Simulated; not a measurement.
# Random alloy of the diamond Si-Ge line, x = 0.625 (64 atoms): relaxation and levels of theory

Which bonds does the relaxation leave, and how do the Kohn-Sham gap, forces and pressure change with k-mesh and functional?

Calculated with an electronic-structure code: Kohn-Sham DFT, PBE, PAW (set soft_2), plane waves; cutoff 420 eV, Γ point, fermi-dirac smearing of 0.025 eV.

**The cell**

The cell holds 64 atoms: 40 Ge and 24 Si. Its edges and angles: a = 11.302 Å, b = 11.302 Å, c = 11.302 Å, α = 90.0°, β = 90.0°, γ = 90.0°. It derives from Si (diamond Si-Ge) and Ge, repeated 2×2×2. Diamond Si-Ge: 64 atoms, 40 of 64 Si sites given to Ge at random, cell and internal coordinates interpolated linearly between the end members (Vegard's rule); not relaxed, displaced by a Gaussian of 0.02 Å. Lattice constants are starting values near those of PBE.

Cell and atoms were relaxed with PBE. The walk converged after 4 steps by the program's count, with a largest force component of 0.00241 eV/Å; it began at an r.m.s. force component of 0.37 eV/Å. The edges went from 11.302, 11.302, 11.302 to 11.290, 11.290, 11.288 Å, and the volume from 22.556 to 22.481 Å³ an atom (-0.3 %).

The input of the reference single point:

```yaml
crystal:
  lattice:
    - [11.29005, -0.00064, -0.0007]
    - [-0.00064, 11.28959, 0.0004]
    - [-0.0007, 0.0004, 11.28793]
  atoms:
    - { symbol: Ge, position: [0.00016, 0.99915, 0.0007] }
    - { symbol: Ge, position: [0.12592, 0.12789, 0.12458] }
    - { symbol: Ge, position: [0.9977, 0.25204, 0.25278] }
    - { symbol: Si, position: [0.12558, 0.37248, 0.37751] }
    [... 58 atom lines left out ...]
    - { symbol: Ge, position: [0.75051, 0.74298, 0.49984] }
    - { symbol: Ge, position: [0.87737, 0.87743, 0.62137] }
kpoints:
  mp_grid: { grid: [1, 1, 1] }
hamiltonian:
  xc: pbe
scf:
  occupations: { method: fermi_dirac, width: 0.025 }
output:
  forces: true
  stress: true
  populations: true
  dos:
    method: { smearing: { sigma: 0.08 } }
    de: 0.05
    projected: { site_lists: { Ge: [Ge], Si: [Si] } }
  eigenvalues: true
  write_density: true
  write_potential: true
  volumetric_format: npy
```

**Bonds after relaxation**

Bonds by pair of elements; cutoffs follow the first minimum of g(r), held within bounds set by covalent radii, and pairs that aren't listed don't count as bonded:

```csv
pair A-B,cutoff (Å),bonds,mean length (Å),spread (Å),shortest (Å),B about A,A about B
Ge-Ge,2.88,51,2.48,0.008,2.46,2.55,2.55
Ge-Si,2.83,58,2.43,0.011,2.41,1.45,2.42
Si-Si,2.83,19,2.39,0.008,2.38,1.58,1.58
```

How many atoms have how many bonded neighbours:

| element | mean | 4 |
| --- | --- | --- |
| Ge | 4 | 40 |
| Si | 4 | 24 |

**Levels of theory**

Single points at the relaxed geometry:

| functional | k-mesh | Kohn-Sham gap (eV) | pressure (GPa) | r.m.s. force component (eV/Å) | SCF cycles | time |
| --- | --- | --- | --- | --- | --- | --- |
| PBE | 1×1×1 | 0.408 | -0.01 | 0.001 | 9 | 25 s |
| PBE | 2×2×2 | 0.414 | -0.25 | 0.014 | 9 | 4 min |
| HSE06 | 1×1×1 | 1.099 | -2.15 | 0.031 | 26 | 7.2 min |
| r2SCAN | 1×1×1 | 0.674 | -2.39 | 0.035 | 8 | 57 s |
| PBEsol | 1×1×1 | 0.333 | -2.48 | 0.024 | 9 | 23 s |

The gap is that between the highest filled and lowest empty Kohn-Sham level on the run's k-points. Cutoffs: 420 eV for PBE, HSE06 and PBEsol; 500 eV for r2SCAN. Times come from shared hosts and are rough.

**Findings**

The Kohn-Sham gap is 0.41 eV with PBE on the 1×1×1 mesh and 0.41 eV on 2×2×2. On the 1×1×1 mesh HSE06 changes the gap by +0.69 eV against PBE. Carrying that shift over to the 2×2×2 mesh gives 0.41 + 0.69 = 1.11 eV, an estimate that takes the shift to be alike at all k-points. On the reference's mesh the gap changes with r2SCAN by +0.27 eV and PBEsol by -0.08 eV. Against the reference the pressure changes with HSE06 by -2.1 GPa, r2SCAN by -2.4 GPa and PBEsol by -2.5 GPa; a negative change means a smaller volume than PBE would take. The denser mesh moves the energy by -120.2 meV/atom and the pressure by -0.24 GPa, so the reference mesh, on which the relaxation ran, isn't converged.

Limits: All single points share the geometry relaxed with PBE. One random arrangement of the atoms on their sites. In some runs the program notes that it cut back its work space to fit the memory limit, the exchange threshold is loose for the stress and the SCF threshold is loose for the stress. Spin–orbit coupling is left out; it splits the top valence bands of compounds with Ge, As, Se, Sb or Te and narrows their gaps.

Measured cost of this study's runs, whether or not they are used above (Si3Ge5, 64 atoms), all on 4 threads of Arm Neoverse V1, shared host:

| run | level | k-mesh | cutoff | wall time |
| --- | --- | --- | --- | --- |
| SCF | PBE | 1×1×1 | 420 eV | 14 s |
| cell relaxation | PBE | 1×1×1 | 420 eV | 63 s |
| SCF and DOS | PBE | 1×1×1 | 420 eV | 25 s |
| SCF and DOS | PBE | 2×2×2 | 420 eV | 4 min |
| SCF and DOS | HSE06 | 1×1×1 | 420 eV | 7.2 min |
| SCF and DOS | r2SCAN | 1×1×1 | 500 eV | 57 s |
| SCF and DOS | PBEsol | 1×1×1 | 420 eV | 23 s |

[Logs are printed without paths, hosts, clocks, repeated set-up lines and the standing remarks that a program may print on its own settings, such as how far it seeks lower states.]

[Hosts, paths, dates, database ids (printed as entryN), source tags and the programs' standing remarks are cut or masked in the printed files.]
